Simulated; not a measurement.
**LuSb (honeycomb monolayer): G0W0 under other settings**

A base run on LuSb (honeycomb monolayer), then changed inputs.

Main program and level: unnamed code; G0W0 on PBE, plane waves, PAW.

In doubt: one-shot GW on d or f shells is unsure, so the values of those runs are not to be relied on; GW ran without a cut-off Coulomb interaction for the vacuum (step 5), so the values of those runs are not to be relied on.

**1. Set-up**

The cell holds 2 atoms: 1 Lu and 1 Sb. Cell: a = 4.979 Å, b = 4.979 Å, c = 23.200 Å, α = 90.0°, β = 90.0°, γ = 120.0°. Vacuum lies along c.

The structure was relaxed with PBE. The runs that relaxed it are not among those shown. Spin-orbit coupling is left out unless a step names it. The default PAW set here is soft_2. Its files were made with PBE. The Coulomb interaction is cut off across the vacuum.

**2. The base run: 3×3×1 mesh, 307 empty bands, screening to 42 eV**

Now the one-shot GW correction: screening in the RPA, then the self-energy of the levels asked for.

input.yaml reads:

```yaml
crystal:
  lattice:
    - [4.9792884768, 0.0, 0.0]
    - [-2.4896442384, 4.3121903137, 0.0]
    - [0.0, 0.0, 23.2]
  atoms:
    - { symbol: Lu, position: [0.3333333333, 0.6666666667, 0.4998709383] }
    - { symbol: Sb, position: [0.6666666667, 0.3333333333, 0.5001290617] }
  periodic: [true, true, false]
kpoints:
  mp_grid: { grid: [3, 3, 1] }
hamiltonian:
  xc: pbe
scf:
  occupations: { method: fixed }
gw:
  n_empty_bands: 307
  ecut_chi: 42.0
  qp_bands: [v2, c2]
  qp_kpoints: band_edges
  screening: { model: contour_deformation }
```

The run is started by

```sh
> dft run input.yaml --threads 4 --pin off --max-ram 13824MiB --backend cpu --events-out ev --progress --plain --runs-dir out
```

Numbers of over 12 decimals in the logs are rounded to 6 here.

Log:

```text
Engine: dft, aarch64-unknown-linux-gnu
Pseudopotentials: kind: paw
Pseudopotential: Lu, paw, valence charge 25, recommended cutoff 420 eV (normal), Lu.paw
Pseudopotential: Sb, paw, valence charge 15, recommended cutoff 420 eV (normal), Sb.paw
Functional definition: PBE
  parameter kappa = 0.804
  parameter beta = 0.066725
  exchange = pbe_x(kappa = kappa, mu = beta*pi^2/3)
  correlation = pbe_c(beta = beta)
Crystal: 2 atoms, lattice volume = 498.142 Å³
Basis set: ecut = 420 eV, 9731 PW (Γ)
Bands: 24, of which v1, the nominal top of the filled ones, is band 20 counted from 1 (19 counted from 0)
Symmetry: 6 space group operations
Space group: P3m1 (ITA 156), of the structure as read, at distance tolerance 7.9e-5 Å
k-points: 3 of 9 (time reversal used)
Non-local potential: Lu, projectors of the file, l = 0: 3, l = 1: 2, l = 2: 2, l = 3: 3
Non-local potential: Sb, projectors of the file, l = 0: 2, l = 1: 2, l = 2: 2, l = 3: 2
PAW form: soft (Blöchl's): semilocal exchange-correlation on the pseudo side does not see the compensation charge
PAW one-centre angular grid: Lu, 590 points (default); XC on 64 Gauss nodes
PAW one-centre angular grid: Sb, 590 points (default); XC on 64 Gauss nodes
Initial density: superposition of atomic densities (neutral atoms: chi_scale 0, normalization atom), corrected by the library's trained network
Initial wavefunctions: pseudopotential atomic-orbital guess
Functional: x = pbe(κ = 0.804, μ = 0.219515), c = pbe(β = 0.066725)
SCF iter   1: F=—  HF=-21216.662312 eV  |F-HF|=—  |Δ(HF+E_count)|=         —  Δρ=1.17e-3  dr2=1.38e-2  ethr=1.77e-3  ⟨swp⟩=6.7  Hψ=384  notcnv=0  defer=5
preconditioner: auto → Resta (q_TF=auto, 1.792 Å⁻¹)  ε∞=2.3  [insulator: Δε(μ)=1.694 eV  Ē_g=6.801 eV  n_scr=54 (ndim 8)  ℏωp=7.8 eV  f_vac=0.794  ε∞_Penn≈2.3  vacuum switching on, ρ_ref=3.4e-3 e/Å³]
SCF iter   2: F=—  HF=-21216.664156 eV  |F-HF|=—  |Δ(HF+E_count)|=   1.84e-3  Δρ=6.03e-4  dr2=2.40e-3  ethr=3.45e-5  ⟨swp⟩=4.0  Hψ=186  notcnv=0  defer=5
SCF iter   3: F=—  HF=-21216.665008 eV  |F-HF|=—  |Δ(HF+E_count)|=   8.52e-4  Δρ=3.32e-4  dr2=8.17e-4  ethr=6.01e-6  ⟨swp⟩=2.3  Hψ=143  notcnv=0  defer=5
SCF iter   4: F=—  HF=-21216.665094 eV  |F-HF|=—  |Δ(HF+E_count)|=   8.65e-5  Δρ=1.30e-4  dr2=9.48e-5  ethr=2.04e-6  ⟨swp⟩=3.3  Hψ=173  notcnv=0  defer=6
SCF iter   5: F=—  HF=-21216.665179 eV  |F-HF|=—  |Δ(HF+E_count)|=   8.52e-5  Δρ=3.34e-5  dr2=8.46e-6  ethr=2.37e-7  ⟨swp⟩=2.3  Hψ=125  notcnv=0  defer=5
SCF iter   6: F=—  HF=-21216.665188 eV  |F-HF|=—  |Δ(HF+E_count)|=   8.82e-6  Δρ=1.28e-5  dr2=6.00e-7  ethr=2.11e-8  ⟨swp⟩=3.0  Hψ=137  notcnv=0  defer=5
SCF iter   7: F=-21216.665189 eV  HF=-21216.665189 eV  |F-HF|=2.41e-8  |Δ(HF+E_count)|=   1.01e-6  Δρ=4.49e-6  dr2=9.97e-8  ethr=2.50e-10  ⟨swp⟩=13.7  Hψ=424  notcnv=0
SCF 1 converged in 7 iterations: F = -21216.665189 eV  dr2 = 9.97e-8
[...]
NSCF: frozen V_eff on 3 k-points
G₀W₀ screening: q 1/3
[... further progress lines ...]
NSCF: frozen V_eff on 1 k-points
SCF converged after 7 iterations
Free energy (F): -21216.665189 eV
Harris-Foulkes:  -21216.665189 eV  (|F-HF|=2.41e-8)
Internal energy: -21216.665189 eV  (E = F + TS)
E sigma→0 (E₀):  -21216.665189 eV
Fermi energy:    -4.881889 eV
--- Per-component energies (eV) ---
  E_band       = -827.780110
  E_kinetic    = 622.189078
  E_local      = -44454.890602  (includes V_loc(G=0)·N_el)
  E_nonlocal   = 941.041264
  E_hartree    = 21280.071631
  E_xc         = -354.357090
  E_vxc        = -351.451598  (∫ρ·V_xc dr)
  E_paw        = -11951.359859  (= ΣΔE_a)
  E_vpaw       = -144.779857  (= ΣTr[D̂ρ^β])
  E_aug_tail   = 0.000033  (compensation charges beyond the density's cutoff)
  E_ewald      = 12700.640354
  E_smearing   = -0.000000  (= −TS)
  E_closure    = 0.000000  (closes the sum)
  Σ components = -21216.665189   (vs F -21216.665189, Δ=0.00e0)
--- Band table (eV) ---
  k-point 0: bands = [... 16 lower, -9.8894, -5.5863, -5.5863, -4.9550, -3.1938, -1.9097, -1.9097, -0.9688]
  k-point 1: bands = [... 16 lower, -9.9058, -6.5919, -5.0724, -4.9376, -2.7421, -2.0876, -1.9625, -1.6574]
  k-point 2: bands = [... 16 lower, -9.9138, -6.6794, -5.4071, -4.8819, -2.6751, -2.6349, -2.4033, -0.9870]
--- G₀W₀: contour deformation, 6 samples at zero and on the imaginary axis and 1 off it, 9 q-points, 307 empty bands' worth ---
  eigenvalues of the whole cell's RPA ε∞ on this k-mesh (on a slab, of 1 + 4πα/V) = 1.1469, 2.1975, 2.1975; static W/v taken at q = 0 is 0.635106
  gw.qp_kpoints: band_edges: 3 of 3 stored k-points solved, in 1 pass; an edge of the gap read off the rows below is read off those points alone
    ik  band        ε_KS         Σx   Σc(E_QP)       V_xc       Z   E_QP_lin       E_QP  E_QP is
     0    19     -5.5863   -15.1596     1.5334   -13.0541  0.7010    -6.1747    -6.1585  root
     0    20     -4.9550   -11.5242     1.2236    -9.4220  0.7282    -5.8699    -5.8336  root
     0    21     -3.1938    -4.8142    -3.4327    -8.8574  0.7324    -2.5661    -2.5833  root
     0    22     -1.9097    -8.2546    -4.4174   -13.5374  0.6751    -0.9830    -1.0444  root
     1    19     -5.0724   -15.2965     1.3983   -13.3047  0.7183    -5.6807    -5.6660  root
     1    20     -4.9376   -12.2561     1.0477   -10.4351  0.7195    -5.7377    -5.7108  root
     1    21     -2.7421    -5.4953    -3.9054   -10.0790  0.7070    -2.0384    -2.0638  root
     1    22     -2.0876    -8.0588    -4.1712   -13.0992  0.6867    -1.1674    -1.2184  root
     2    19     -5.4071   -13.5439     1.5092   -11.2425  0.7217    -6.2291    -6.1992  root
     2    20     -4.8819   -12.7016     0.9776   -10.9976  0.7168    -5.6311    -5.6083  root
     2    21     -2.6751    -9.1691    -3.3378   -13.4056  0.7183    -1.7407    -1.7764  root
     2    22     -2.6349    -7.0951    -3.5567   -11.4372  0.7136    -1.8198    -1.8494  root
```

Wall time 45 s (4 threads of Arm Neoverse V1, shared host); peak memory 2.8 GiB.

This step gave:

```
bands summed                                 : 327
plane waves in the screening matrix          : 319
q-points in the mesh                         : 9
G0W0 gap on the mesh                         : 3.025 eV
k of the valence top                         : 0.3333, 0.3333, 0
k of the conduction bottom                   : 0, 0, 0
starting gap on the mesh                     : 1.688 eV
Z at the valence top                         : 0.7168
Z at the conduction bottom                   : 0.7324
least direct G0W0 gap on the computed points : 3.250 eV
```

The gap on the mesh goes from 1.69 eV to 3.03 eV, a correction of +1.34 eV. Between the two edge states, bare exchange in place of the xc potential would open the gap by 5.75 eV, and correlation takes back 4.41 eV.

**3. Variant: frequency model**

input.yaml: that of step 2 with these lines changed.

```diff
@@ -20,2 +20,2 @@
   qp_kpoints: band_edges
-  screening: { model: contour_deformation }
+  screening: { model: godby_needs }
```

Log:

```text
[...]
Crystal: 2 atoms, lattice volume = 498.142 Å³
Basis set: ecut = 420 eV, 9731 PW (Γ)
Bands: 24, of which v1, the nominal top of the filled ones, is band 20 counted from 1 (19 counted from 0)
[... 1 set-up line as in the run before ...]
[...]
k-points: 3 of 9 (time reversal used)
[...]
SCF iter   1: F=—  HF=-21216.662312 eV  |F-HF|=—  |Δ(HF+E_count)|=         —  Δρ=1.17e-3  dr2=1.38e-2  ethr=1.77e-3  ⟨swp⟩=6.7  Hψ=384  notcnv=0  defer=5
[...]
SCF iter   7: F=-21216.665189 eV  HF=-21216.665189 eV  |F-HF|=2.41e-8  |Δ(HF+E_count)|=   1.01e-6  Δρ=4.49e-6  dr2=9.97e-8  ethr=2.50e-10  ⟨swp⟩=13.7  Hψ=424  notcnv=0
SCF 1 converged in 7 iterations: F = -21216.665189 eV  dr2 = 9.97e-8
[...]
NSCF: frozen V_eff on 3 k-points
G₀W₀ screening: q 1/3
[... further progress lines ...]
[...]
SCF converged after 7 iterations
Free energy (F): -21216.665189 eV
[...]
GN-PPA: 412868/843577 pairs with Re ω̃² < 0 across q-mesh
[...]
0    19     -5.5863   -15.1596     1.3150   -13.0541  0.7787    -6.3836    -6.3768  root
     0    20     -4.9550   -11.5242     0.9461    -9.4220  0.7996    -6.1244    -6.1111  root
     0    21     -3.1938    -4.8142    -3.4779    -8.8574  0.8126    -2.6249    -2.6285  root
     0    22     -1.9097    -8.2546    -4.2969   -13.5374  0.7808    -0.9114    -0.9239  root
     1    19     -5.0724   -15.2965     1.2132   -13.3047  0.7855    -5.8571    -5.8510  root
     1    20     -4.9376   -12.2561     0.7830   -10.4351  0.7928    -5.9859    -5.9755  root
     1    21     -2.7421    -5.4953    -3.9099   -10.0790  0.7992    -2.0628    -2.0683  root
     1    22     -2.0876    -8.0588    -4.0905   -13.0992  0.7838    -1.1266    -1.1378  root
     2    19     -5.4071   -13.5439     1.2662   -11.2425  0.7905    -6.4534    -6.4423  root
     2    20     -4.8819   -12.7016     0.7234   -10.9976  0.7900    -5.8717    -5.8625  root
     2    21     -2.6751    -9.1691    -3.3247   -13.4056  0.7891    -1.7546    -1.7633  root
     2    22     -2.6349    -7.0951    -3.5668   -11.4372  0.7944    -1.8529    -1.8596  root
[key lines of the parts left out:]
Fermi energy:    -4.881889 eV
```

Wall time 46 s (4 threads); peak memory 2.8 GiB; 2.8 min of CPU time.

The G0W0 gap on the mesh is 3.223 eV.

Against the base:

```
        setting                 base       variant
frequency model  contour deformation  plasmon pole
```

```
                                    quantity  variant   base
                    starting gap on the mesh    1.688  1.688
                        G0W0 gap on the mesh    3.223  3.025
least direct G0W0 gap on the computed points    3.483  3.250
                        Z at the valence top    0.785  0.717
                  Z at the conduction bottom    0.813  0.732
```

**4. Variant: taller cell**

The cell differs from the one that the last finished run ended in (c 23.200 → 35.200 Å).

input.yaml reads:

```yaml
crystal:
  lattice:
    - [4.9792884768, 0.0, 0.0]
    - [-2.4896442384, 4.3121903137, 0.0]
    - [0.0, 0.0, 35.2]
  atoms:
    - { symbol: Lu, position: [0.3333333333, 0.6666666667, 0.4999149366] }
    - { symbol: Sb, position: [0.6666666667, 0.3333333333, 0.5000850634] }
  periodic: [true, true, false]
kpoints:
  mp_grid: { grid: [3, 3, 1] }
hamiltonian:
  xc: pbe
scf:
  occupations: { method: fixed }
gw:
  n_empty_bands: 467
  ecut_chi: 42.0
  qp_bands: [v2, c2]
  qp_kpoints: band_edges
  screening: { model: contour_deformation }
```

Log:

```text
[...]
Crystal: 2 atoms, lattice volume = 755.802 Å³
Basis set: ecut = 420 eV, 14727 PW (Γ)
Bands: 24, of which v1, the nominal top of the filled ones, is band 20 counted from 1 (19 counted from 0)
[... 1 set-up line as in the run before ...]
[...]
k-points: 3 of 9 (time reversal used)
[...]
SCF iter   1: F=—  HF=-21216.660242 eV  |F-HF|=—  |Δ(HF+E_count)|=         —  Δρ=9.78e-4  dr2=1.42e-2  ethr=1.77e-3  ⟨swp⟩=6.0  Hψ=365  notcnv=0  defer=4
[...]
SCF iter   8: F=-21216.665213 eV  HF=-21216.665213 eV  |F-HF|=5.10e-8  |Δ(HF+E_count)|=   1.22e-7  Δρ=1.72e-6  dr2=7.99e-8  ethr=2.50e-10  ⟨swp⟩=6.7  Hψ=283  notcnv=0
SCF 1 converged in 8 iterations: F = -21216.665213 eV  dr2 = 7.99e-8
[...]
G₀W₀ screening: q 1/3
[... further progress lines ...]
[...]
SCF converged after 8 iterations
Free energy (F): -21216.665213 eV
[...]
0    19     -5.5861   -15.1596     1.5315   -13.0540  0.7010    -6.1766    -6.1602  root
     0    20     -4.9549   -11.5242     1.2208    -9.4220  0.7282    -5.8731    -5.8364  root
     0    21     -3.1936    -4.8142    -3.4368    -8.8573  0.7324    -2.5704    -2.5874  root
     0    22     -1.9095    -8.2545    -4.4219   -13.5373  0.6751    -0.9878    -1.0487  root
     1    19     -5.0723   -15.2965     1.3963   -13.3046  0.7183    -5.6827    -5.6678  root
     1    20     -4.9375   -12.2561     1.0445   -10.4351  0.7195    -5.7411    -5.7140  root
     1    21     -2.7419    -5.4953    -3.9097   -10.0789  0.7069    -2.0430    -2.0680  root
     1    22     -2.0874    -8.0587    -4.1755   -13.0990  0.6867    -1.1721    -1.2226  root
     2    19     -5.4070   -13.5438     1.5075   -11.2425  0.7217    -6.2308    -6.2008  root
     2    20     -4.8818   -12.7016     0.9743   -10.9975  0.7168    -5.6347    -5.6116  root
     2    21     -2.6750    -9.1692    -3.3396   -13.4057  0.7183    -1.7425    -1.7781  root
     2    22     -2.6347    -7.0949    -3.5609   -11.4370  0.7136    -1.8243    -1.8535  root
[key lines of the parts left out:]
Fermi energy:    -4.881761 eV
```

The job ended after 2.1 min (4 threads; peak memory 5.4 GiB).

The G0W0 gap on the mesh is 3.024 eV.

Against the base:

```
        setting  base  variant
    empty bands   307      467
cell height (Å)  23.2     35.2
```

```
                                    quantity  variant   base
                    starting gap on the mesh    1.688  1.688
                        G0W0 gap on the mesh    3.024  3.025
least direct G0W0 gap on the computed points    3.249  3.250
                        Z at the valence top    0.717  0.717
                  Z at the conduction bottom    0.732  0.732
```

**5. Variant: repeated sheets, Coulomb interaction not cut**

The cell differs from the one that the last finished run ended in (c 35.200 → 16.000 Å).

input.yaml reads:

```yaml
crystal:
  lattice:
    - [4.9792884768, 0.0, 0.0]
    - [-2.4896442384, 4.3121903137, 0.0]
    - [0.0, 0.0, 16.0]
  atoms:
    - { symbol: Lu, position: [0.3333333333, 0.6666666667, 0.4998128605] }
    - { symbol: Sb, position: [0.6666666667, 0.3333333333, 0.5001871395] }
  periodic: [true, true, true]
kpoints:
  mp_grid: { grid: [3, 3, 1] }
hamiltonian:
  xc: pbe
scf:
  occupations: { method: fixed }
gw:
  n_empty_bands: 212
  ecut_chi: 42.0
  qp_bands: [v2, c2]
  qp_kpoints: band_edges
  screening: { model: contour_deformation }
```

Log:

```text
[...]
Crystal: 2 atoms, lattice volume = 343.546 Å³
Basis set: ecut = 420 eV, 6731 PW (Γ)
Bands: 24, of which v1, the nominal top of the filled ones, is band 20 counted from 1 (19 counted from 0)
[... 1 set-up line as in the run before ...]
[...]
k-points: 3 of 9 (time reversal used)
[...]
SCF iter   1: F=—  HF=-21216.666396 eV  |F-HF|=—  |Δ(HF+E_count)|=         —  Δρ=1.92e-3  dr2=1.57e-2  ethr=1.77e-3  ⟨swp⟩=5.0  Hψ=311  notcnv=0  defer=3
[...]
SCF iter   7: F=-21216.665206 eV  HF=-21216.665206 eV  |F-HF|=1.88e-8  |Δ(HF+E_count)|=   3.28e-6  Δρ=4.25e-6  dr2=5.94e-8  ethr=2.50e-10  ⟨swp⟩=8.0  Hψ=501  notcnv=0
SCF 1 converged in 7 iterations: F = -21216.665206 eV  dr2 = 5.94e-8
[...]
G₀W₀ screening: q 1/3
[... further progress lines ...]
[...]
SCF converged after 7 iterations
Free energy (F): -21216.665206 eV
[...]
0    19     -2.8476   -15.1814     1.6276   -13.0541  0.6968    -3.3594    -3.3473  root
     0    20     -2.2164   -11.6205     1.3506    -9.4221  0.7231    -3.0978    -3.0642  root
     0    21     -0.4552    -4.7652    -3.5115    -8.8552  0.7272     0.1387     0.1233  root
     0    22      0.8290    -8.2460    -4.4657   -13.5372  0.6710     1.7105     1.6545  root
     1    19     -2.3337   -15.3207     1.4958   -13.3046  0.7138    -2.8650    -2.8540  root
     1    20     -2.1990   -12.3269     1.1640   -10.4351  0.7146    -2.9502    -2.9268  root
     1    21     -0.0034    -5.4772    -3.9656   -10.0783  0.7023     0.6541     0.6321  root
     1    22      0.6512    -8.0463    -4.2226   -13.0990  0.6824     1.5267     1.4813  root
     2    19     -2.6684   -13.5797     1.6090   -11.2426  0.7172    -3.4211    -3.3965  root
     2    20     -2.1432   -12.7617     1.0893   -10.9976  0.7119    -2.8375    -2.8181  root
     2    21      0.0636    -9.1700    -3.3844   -13.4062  0.7140     0.9469     0.9154  root
     2    22      0.1039    -7.0717    -3.6189   -11.4364  0.7090     0.8760     0.8496  root
[key lines of the parts left out:]
Fermi energy:    -2.143229 eV
```

The job ended after 15 s (4 threads; peak memory 1.5 GiB).

Against the base:

```
        setting               base  variant
    empty bands                307      212
cell height (Å)               23.2     16.0
Coulomb cut-off  across the vacuum     none
```

```
                                    quantity  variant   base
                    starting gap on the mesh    1.688  1.688
                        G0W0 gap on the mesh    2.941  3.025
least direct G0W0 gap on the computed points    3.187  3.250
                        Z at the valence top    0.712  0.717
                  Z at the conduction bottom    0.727  0.732
```

**6. Results**

| Item | Value |
| --- | --- |
| base | 3.03 eV, 45 s |
| frequency model | 3.22 eV, 46 s |
| taller cell | 3.02 eV, 2.1 min |
| repeated sheets, Coulomb interaction not cut | 2.94 eV, 15 s |

In words: Frequency model: the gap moves by +0.20 eV. Taller cell: the gap moves by −0.001 eV and the time by a factor of 2.7. The variant differs from the base in empty bands and cell height together, so the change can't be laid to one of them. Repeated sheets, Coulomb interaction not cut: the gap moves by −0.08 eV and the time by a factor of 0.32; such settings are too crude to quote. The variant differs from the base in empty bands, cell height and Coulomb cut-off together, so the change can't be laid to one of them. All runs here use a coarse mesh and modest cutoffs; they test settings and are not final values. The mesh in the plane is coarse for a sheet; gap and any exciton binding can still move on denser ones. The many-body steps are scalar-relativistic: spin-orbit coupling is not in them.

[Paths, hosts, dates, memory and timing lines, banners, echoed tables and standing remarks are left out of the program output.]

[Logs are printed without paths, hosts, clocks, repeated set-up lines and the standing remarks that a program may print on its own settings, such as how far it seeks lower states.]

[Runs of the session that timed out or met a known fault of the program may be left out.]

[Cells called generated may have been cut or substituted from an entry of the Crystallography Open Database or the Materials Project.]

[Hosts, paths, dates, database ids (printed as entryN), source tags and the programs' standing remarks are cut or masked in the printed files.]
